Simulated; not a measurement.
## How well the gap of SnS2/SnS2 (1T multilayer) can be computed

Wanted: the gap of SnS2/SnS2 (1T multilayer) by functionals, hybrids and G0W0, carried to the basis limit, with what remains uncertain.

Program: an electronic-structure code. Level of theory: density functionals, hybrids, G0W0, plane waves, PAW. Results are calculated unless marked as measured.

This is a report of a sequence of runs, with most program output left out.

## 1. The starting structure

The cell holds 6 atoms: 2 Sn and 4 S. Cell: a = 3.700 Å, b = 3.700 Å, c = 44.800 Å, α = 90.0°, β = 90.0°, γ = 120.0°. Regions: layer 1 (SnS2), 3 atoms (1 Sn and 2 S); layer 2 (SnS2), 3 atoms (1 Sn and 2 S). Vacuum lies along c.

The start is a generated structure, not a measured one. At the settings of the band run the largest force is still 0.09 eV/Å. The Coulomb interaction is cut off across the vacuum.

## 2. Relaxing the structure

Gaps follow bond lengths, so the structure is brought to rest first.

This step: DFT, PBE-D3(BJ), plane waves, PAW; PAW set soft_1.

input.yaml reads:

```yaml
crystal:
  lattice:
    - [3.7, 0.0, 0.0]
    - [-1.85, 3.204293994, 0.0]
    - [0.0, 0.0, 44.8]
  atoms:
    - { symbol: Sn, position: [0.0, 0.0, 0.4341517857] }
    - { symbol: S, position: [0.3333333333, 0.6666666667, 0.4665178572] }
    - { symbol: S, position: [0.6666666667, 0.3333333333, 0.4017857142] }
    - { symbol: Sn, position: [0.0, 0.0, 0.5658482143] }
    - { symbol: S, position: [0.3333333333, 0.6666666667, 0.5982142858] }
    - { symbol: S, position: [0.6666666667, 0.3333333333, 0.5334821428] }
  periodic: [true, true, false]
kpoints:
  mp_grid: { grid: [6, 6, 1] }
hamiltonian:
  xc: pbe
  dispersion: d3bj
  pseudopotentials: { kind: paw, paw: { folder: soft_1 } }
scf:
  occupations: { method: fermi_dirac, width: 0.02 }
relax:
  f_tol: 0.01
  max_steps: 100
  cell: {}
```

On the command line:

```sh
dft run input.yaml --threads 3 --pin off --max-ram 92160MiB --backend cuda --events-out ev --progress --plain --runs-dir out --devices 1 --max-vram 13GiB
```

Wall time 26 s (1 × NVIDIA H100 80GB HBM3 (shared by 6 runs) with 3 threads of AMD EPYC 7R13 (Zen 3), shared host); peak memory 1 GiB.

Step by step:

| step | energy less that of the first step (eV) | largest force component (eV/Å) | volume (Å³) |
| --- | --- | --- | --- |
| 1 | 0.0000 | 0.2328 | 531.14 |
| 2 | 0.0413 | 0.5492 | 513.88 |
| 3 | -0.0206 | 0.0174 | 524.08 |
| 4 | -0.0213 | 0.0212 | 521.15 |
| 5 | -0.0215 | 0.0017 | 522.41 |
| 6* | -0.0213 | 0.0017 | 522.41 |

Relaxation steps marked * repeat the geometry before them on a plane-wave basis chosen anew for their cell, so energy and pressure can jump there. Relaxation step 2 was tried and not accepted.

Forces are held to the 12 operations that the run works with; a distortion that breaks them can't arise in this run.

| cell as run | before | after | change |
| --- | --- | --- | --- |
| a (Å) | 3.700 | 3.669 | -0.8 % |
| b (Å) | 3.700 | 3.669 | -0.8 % |

The atoms that moved most (Å, along periodic axes as changes of fractional coordinates times the final cell, across vacuum about the mean position):

| atom | dx | dy | dz | length |
| --- | --- | --- | --- | --- |
| S6 | 0.000 | 0.000 | -0.077 | 0.077 |
| S2 | 0.000 | 0.000 | 0.077 | 0.077 |
| Sn4 | 0.000 | 0.000 | -0.048 | 0.048 |
| Sn1 | 0.000 | 0.000 | 0.048 | 0.048 |
| S3 | 0.000 | 0.000 | 0.017 | 0.017 |
| S5 | 0.000 | 0.000 | -0.017 | 0.017 |

The relaxed structure:

```xyz
6
Lattice="3.6694 0.0000 0.0000 -1.8347 3.1778 0.0000 0.0000 0.0000 44.8000" Properties=species:S:1:pos:R:3
Sn    0.0000    0.0000   19.4979
S     0.0000    2.1186   20.9768
S     1.8347    1.0593   18.0167
Sn    0.0000    0.0000   25.3021
S     0.0000    2.1186   26.7833
S     1.8347    1.0593   23.8232
```

## 3. PBE bands

The cheap functional maps the bands first; the places of the edges decide which points the dearer methods must see.

This step: DFT, PBE, plane waves, PAW; PAW set soft_1.

The cell differs from the one that the last finished run ended in (c 44.800 → 40.700 Å).

input.yaml reads:

```yaml
crystal:
  lattice:
    - [3.6694479733, 0.0, 0.0]
    - [-1.8347239866, 3.1778351627, 0.0]
    - [0.0, 0.0, 40.7]
  atoms:
    - { symbol: Sn, position: [0.0, 0.0, 0.4286956786] }
    - { symbol: S, position: [0.3333333333, 0.6666666667, 0.4650319667] }
    - { symbol: S, position: [0.6666666667, 0.3333333333, 0.3923029132] }
    - { symbol: Sn, position: [0.0, 0.0, 0.5713043214] }
    - { symbol: S, position: [0.3333333333, 0.6666666667, 0.6076970868] }
    - { symbol: S, position: [0.6666666667, 0.3333333333, 0.5349680333] }
  periodic: [true, true, false]
kpoints:
  mp_grid: { grid: [6, 6, 1] }
  band_path:
    path:
      - [0, 0, 0]
      - [0.5, 0, 0]
      - [0.3333333333333, 0.3333333333333, 0]
      - [0, 0, 0]
    npoints: 10
hamiltonian:
  xc: pbe
  pseudopotentials: { kind: paw, paw: { folder: soft_1 } }
scf:
  occupations: { method: fermi_dirac, width: 0.02 }
  n_extra_bands: 6
output:
  eigenvalues: true
  forces: true
  stress: true
  write_density: true
  write_potential: true
  elf: true
  volumetric_format: npy
```

It took 9 s on 1 × NVIDIA H100 80GB HBM3 (shared by 6 runs) with 3 threads; peak memory 1.1 GiB.

Numbers from this step:

```yaml
filled_bands: 26
gap: 1.519 eV
valence_top_at: k = (0.150, 0.000, 0.000)
conduction_bottom_at: M
least_direct_gap: 1.734 eV
cell_height: 40.70 Å
thickness_between_outer_atoms: 8.767 Å
ionisation_potential_top_face: 6.739 eV
electron_affinity_top_face: 5.220 eV
```

The gap is indirect, with the least direct gap 0.21 eV higher.

The electronic bands at the labelled points (eV, zero at the top of the highest nominally filled band):

| point | band 23 | band 24 | band 25 | band 26 | band 27 | band 28 | band 29 | band 30 |
| --- | --- | --- | --- | --- | --- | --- | --- | --- |
| Γ | -0.19 | -0.19 | -0.11 | -0.11 | 2.18 | 2.83 | 3.78 | 3.82 |
| halfway | -0.89 | -0.21 | -0.21 | -0.05 | 2.37 | 2.70 | 4.81 | 5.05 |
| M | -0.70 | -0.50 | -0.42 | -0.21 | 1.52 | 1.67 | 4.65 | 4.77 |
| halfway | -0.96 | -0.79 | -0.53 | -0.30 | 2.23 | 2.36 | 5.53 | 5.75 |
| K | -0.99 | -0.99 | -0.40 | -0.40 | 2.32 | 2.88 | 5.76 | 5.76 |
| halfway | -0.96 | -0.81 | -0.46 | -0.04 | 2.82 | 2.83 | 5.47 | 5.59 |
| Γ | -0.19 | -0.19 | -0.11 | -0.11 | 2.18 | 2.83 | 3.78 | 3.82 |

Valence density in the ca plane at fractional y = 0.000, with atoms of Sn within 0.2 Å of it. It is the smooth field of the valence electrons, not physical close to the nuclei.

Values in units of 1e0 e/Å³, 6 rows by 16 columns, each cell a mean:
```
0.0 0.0 0.0 0.0 0.0 0.0 0.0 0.1 3.6 3.4 0.1 0.0 0.0 0.2 4.8 2.2
0.0 0.0 0.0 0.0 0.0 0.0 0.1 0.2 0.4 0.4 0.2 0.1 0.1 0.2 0.5 0.4
0.0 0.0 0.0 0.0 0.0 0.0 0.1 0.3 0.2 0.2 0.3 0.1 0.1 0.3 0.2 0.2
0.0 0.0 0.0 0.0 0.0 0.0 0.1 0.3 0.2 0.2 0.3 0.1 0.1 0.3 0.2 0.2
0.0 0.0 0.0 0.0 0.0 0.0 0.0 0.2 0.9 0.9 0.2 0.0 0.1 0.2 1.1 0.6
0.0 0.0 0.0 0.0 0.0 0.0 0.0 0.1 5.0 4.8 0.1 0.0 0.0 0.2 6.7 3.0
```
Columns run along c (16.0 Å, from fractional 0.21 to 0.61 of the cell), rows up along a (3.7 Å). Atoms in or near the plane, at fractional coordinates: Sn at (0.43, 0.00), Sn at (0.57, 0.00).

Electrostatic potential energy in the ca plane at fractional y = 0.000, with atoms of Sn within 0.2 Å of it. With pseudopotentials it is smooth inside the atoms' cores, unlike the true potential.

Ten even steps from '0' (-33 eV) to '9' (0 eV), each cell a mean:
```
99999999999999999999860386047999999986038603
99999999999999999999873000168999999987300016
99999999999999999999887534678899999988753467
99999999999999999998888877888899999888887788
99999999999999999998778888887789999877888888
99999999999999999998788888887889999878888888
99999999999999999998887666788899999888766678
99999999999999999999885201478999999988520147
99999999999999999999871042058999999987104205
99999999999999999999860598037999999986059813
```
Columns run along c (16.0 Å, from fractional 0.21 to 0.61 of the cell; values clipped at the 3rd and 97th percentile), rows up along a (3.7 Å). Atoms in or near the plane, at fractional coordinates: Sn at (0.43, 0.00), Sn at (0.57, 0.00).

## 4. PBE+SOC

Spin-orbit coupling can split or shift the edges; a non-collinear run measures by how much.

This step: DFT, PBE with spin-orbit coupling, plane waves, PAW; PAW set soft_1.

Edit input.yaml of step 3 so:

```diff
@@ -17,13 +17,16 @@
     path:
-      - [0, 0, 0]
-      - [0.5, 0, 0]
-      - [0.3333333333333, 0.3333333333333, 0]
-      - [0, 0, 0]
-    npoints: 10
+      - [0.0, 0.0, 0.0]
+      - [0.5, 0.0, 0.0]
+      - [0.3333333333, 0.3333333333, 0.0]
+      - [0.15, 0.0, 0.0]
+    npoints: 1
 hamiltonian:
   xc: pbe
-  pseudopotentials: { kind: paw, paw: { folder: soft_1 } }
+  pseudopotentials: { kind: paw_fr, paw: { folder: soft_1 } }
 scf:
-  occupations: { method: fermi_dirac, width: 0.02 }
-  n_extra_bands: 6
+  occupations: { method: fixed }
+  n_extra_bands: 12
+magnetization:
+  noncollinear: true
+  spin_orbit: true
 output:
@@ -32,5 +35 @@
   stress: true
-  write_density: true
-  write_potential: true
-  elf: true
-  volumetric_format: npy
```

Elapsed: 13 s, on 1 × NVIDIA H100 80GB HBM3 (shared by 6 runs) with 3 threads; peak memory 1.1 GiB; 19 s of CPU time.

This step gave:

| Quantity | Value |
| --- | --- |
| gap | 1.520 eV |
| valence top at | k = (0.150, 0.000, 0.000) |
| conduction bottom at | M |
| least direct gap | 1.737 eV |
| ionisation potential (top face) | 6.734 eV |
| electron affinity (top face) | 5.214 eV |

The gap is that of PBE.

## 5. HSE06

HSE06 mixes in a quarter of exact exchange at short range. Exchange couples all pairs of k points, which makes a full band path dear, so levels are read on the mesh and at chosen points.

This step: DFT, HSE06, plane waves, PAW; PAW set soft_1.

Edit input.yaml of step 4 so:

```diff
@@ -23,13 +23,8 @@
 hamiltonian:
-  xc: pbe
-  pseudopotentials: { kind: paw_fr, paw: { folder: soft_1 } }
+  xc: hse06
+  pseudopotentials: { kind: paw, paw: { folder: soft_1 } }
 scf:
   occupations: { method: fixed }
-  n_extra_bands: 12
-magnetization:
-  noncollinear: true
-  spin_orbit: true
+  n_extra_bands: 6
 output:
   eigenvalues: true
-  forces: true
-  stress: true
```

It took 33 s on 1 × NVIDIA H100 80GB HBM3 (shared by 6 runs) with 3 threads; peak memory 1.7 GiB; 47 s of CPU time.

Numbers from this step:

```
gap                             : 2.335 eV
valence top at                  : k = (0.150, 0.000, 0.000)
conduction bottom at            : M
least direct gap                : 2.575 eV
ionisation potential (top face) : 7.358 eV
electron affinity (top face)    : 5.023 eV
```

The gap stands +0.82 eV against PBE.

## 6. G0W0, 6×6×1 mesh, 252 empty bands, screening to 38 eV, PAW set soft_1 files

Now the one-shot GW correction: screening in the RPA, then the self-energy of the levels asked for. This step takes PAW set soft_1 files.

This step: G0W0 on PBE, plane waves, PAW; PAW set soft_1.

Edit input.yaml of step 5 so:

```diff
@@ -15,11 +15,4 @@
   mp_grid: { grid: [6, 6, 1] }
-  band_path:
-    path:
-      - [0.0, 0.0, 0.0]
-      - [0.5, 0.0, 0.0]
-      - [0.3333333333, 0.3333333333, 0.0]
-      - [0.15, 0.0, 0.0]
-    npoints: 1
 hamiltonian:
-  xc: hse06
+  xc: pbe
   pseudopotentials: { kind: paw, paw: { folder: soft_1 } }
@@ -27,4 +20,7 @@
   occupations: { method: fixed }
-  n_extra_bands: 6
-output:
-  eigenvalues: true
+gw:
+  n_empty_bands: 252
+  ecut_chi: 38
+  qp_bands: [v2, c2]
+  qp_kpoints: band_edges
+  screening: { model: contour_deformation }
```

Run time: 39 s. Hardware: 1 × NVIDIA H100 80GB HBM3 (shared by 6 runs) with 3 threads; peak memory 1.6 GiB; 60 s of CPU time.

Numbers from this step:

```
bands summed                                 : 278
plane waves in the screening matrix          : 227
G0W0 gap on the mesh                         : 2.535 eV
k of the valence top                         : 0, 0.1667, 0
k of the conduction bottom                   : 0, -0.5, 0
starting gap on the mesh                     : 1.520 eV
least direct G0W0 gap on the computed points : 2.795 eV
```

The gap on the mesh goes from 1.52 eV to 2.54 eV, a correction of +1.02 eV. Between the two edge states, bare exchange in place of the xc potential would open the gap by 5.92 eV, and correlation takes back 4.91 eV.

## 7. G0W0, 6×6×1 mesh, 631 empty bands, screening to 70 eV, PAW set soft_1 files

Bands and screening cutoff are moved together, since each hides the error of the other.

Edit input.yaml of step 6 so:

```diff
@@ -20,5 +20,6 @@
   occupations: { method: fixed }
+  convergence: { dr2_threshold: 1.0e-10 }
 gw:
-  n_empty_bands: 252
-  ecut_chi: 38
+  n_empty_bands: 631
+  ecut_chi: 70.0
   qp_bands: [v2, c2]
```

Wall time 62 s (1 × NVIDIA H100 80GB HBM3 (shared by 6 runs) with 3 threads); peak memory 2.4 GiB.

This step gave:

```yaml
bands_summed: 657
plane_waves_in_the_screening_matrix: 673
q_points_in_the_mesh: 36
g0w0_gap_on_the_mesh: 2.530 eV
k_of_the_valence_top: 0, 0.1667, 0
k_of_the_conduction_bottom: 0, -0.5, 0
starting_gap_on_the_mesh: 1.520 eV
z_at_the_valence_top: 0.7320
z_at_the_conduction_bottom: 0.7653
least_direct_g0w0_gap_on_the_computed_points: 2.775 eV
```

Against the run with 6×6×1 mesh, 252 empty bands, screening to 38 eV, PAW set soft_1 files, the gap moves by −0.005 eV.

Limits: finite bands, cutoff and mesh; coarse mesh for a sheet; no spin-orbit coupling. v1 is the top filled band, c1 the lowest empty one. The levels before and after the correction (eV, zero at the valence-band top of each column):

|  | conduction bottom | valence top |
| --- | --- | --- |
| Kohn-Sham | 1.52 | 0.00 |
| G0W0 | 2.53 | 0.00 |

|  | level | occupation | energy (eV) |
| --- | --- | --- | --- |
| Kohn-Sham | (0 0.167 0) v2 | 2 | -0.126 |
| Kohn-Sham | (0 0.167 0) v1 | 2 | 0.000 |
| Kohn-Sham | (0 0.167 0) c1 | 0 | 2.799 |
| Kohn-Sham | (0 0.167 0) c2 | 0 | 2.994 |
| Kohn-Sham | (0 -0.5 0) v2 | 2 | -0.420 |
| Kohn-Sham | (0 -0.5 0) v1 | 2 | -0.214 |
| Kohn-Sham | (0 -0.5 0) c1 | 0 | 1.520 |
| Kohn-Sham | (0 -0.5 0) c2 | 0 | 1.671 |
| G0W0 | (0 0.167 0) v2 | 2 | -0.139 |
| G0W0 | (0 0.167 0) v1 | 2 | 0.000 |
| G0W0 | (0 0.167 0) c1 | 0 | 3.933 |
| G0W0 | (0 0.167 0) c2 | 0 | 4.152 |
| G0W0 | (0 -0.5 0) v2 | 2 | -0.472 |
| G0W0 | (0 -0.5 0) v1 | 2 | -0.245 |
| G0W0 | (0 -0.5 0) c1 | 0 | 2.530 |
| G0W0 | (0 -0.5 0) c2 | 0 | 2.677 |

How the two edges are built up, in eV (the quasiparticle level is the starting level plus Σx plus Σc less Vxc):

| run | edge | start | Σx | Σc | Vxc | Z | QP |
| --- | --- | --- | --- | --- | --- | --- | --- |
| 278 bands | valence top | -6.74 | -18.25 | 2.22 | -15.92 | 0.74 | -6.85 |
| 278 bands | conduction bottom | -5.22 | -10.74 | -2.68 | -14.33 | 0.77 | -4.32 |
| 657 bands | valence top | -6.74 | -18.25 | 1.93 | -15.92 | 0.73 | -7.14 |
| 657 bands | conduction bottom | -5.22 | -10.74 | -2.98 | -14.33 | 0.77 | -4.61 |

## 8. The ladder

Times are wall times on 1 × NVIDIA H100 80GB HBM3 (shared by 6 runs) with 3 threads of AMD EPYC 7R13 (Zen 3), shared host, good to a factor of about two. G0W0 rows are gaps on the mesh, lowered by the amount that the mesh misses the start's edges, a rough step that assumes the same correction there.

| level | gap (eV) | least direct gap (eV) | time |
| --- | --- | --- | --- |
| PBE | 1.52 | 1.73 | 9 s |
| PBE+SOC | 1.52 | 1.74 | 13 s |
| HSE06 | 2.34 | 2.58 | 33 s |
| G0W0@PBE (252 empty bands) | 2.53 | - | 39 s |
| G0W0@PBE (631 empty bands) | 2.53 | - | 62 s |

## 9. Adding up the best estimate

| term | eV | running total (eV) |
| --- | --- | --- |
| G0W0 on the mesh, top rung | 2.530 | 2.530 |
| to the limit, by a line in one over the bands through the two top rungs | −0.004 | 2.526 |
| spin-orbit change, from PBE | +0.001 | 2.527 |

## 10. What came out

- PBE gap: 1.52 eV, indirect
- HSE06: 2.34 eV
- G0W0, top rung on the mesh: 2.53 eV
- best estimate, G0W0@PBE with spin-orbit change: 2.53 eV
- GW settings of the top rung: 6×6×1 mesh, 631 empty bands, screening to 70 eV, PAW set soft_1 files
- known limits: one-shot GW, static lattice; one k mesh, untested; coarse mesh for a sheet

What this shows: The best estimate for G0W0@PBE is 2.53 eV, indirect by PBE+SOC, against 1.52 eV at the start (both with spin-orbit coupling). The limit rests on the two highest rungs, unchecked by another pair. Among the functionals HSE06 comes nearest: −0.19 eV from the estimate. All runs took 3 min, 56 % of it in G0W0. The mesh in the plane is coarse for a sheet; gap and any exciton binding can still move on denser ones.

[Paths, hosts, dates, memory and timing lines, banners, echoed tables and standing remarks are left out of the program output.]

[Logs are printed without paths, hosts, clocks, repeated set-up lines and the standing remarks that a program may print on its own settings, such as how far it seeks lower states.]

[Runs of the session that timed out or met a known fault of the program may be left out.]

[Cells called generated may have been cut or substituted from an entry of the Crystallography Open Database or the Materials Project.]

[Hosts, paths, dates, database ids (printed as entryN), source tags and the programs' standing remarks are cut or masked in the printed files.]
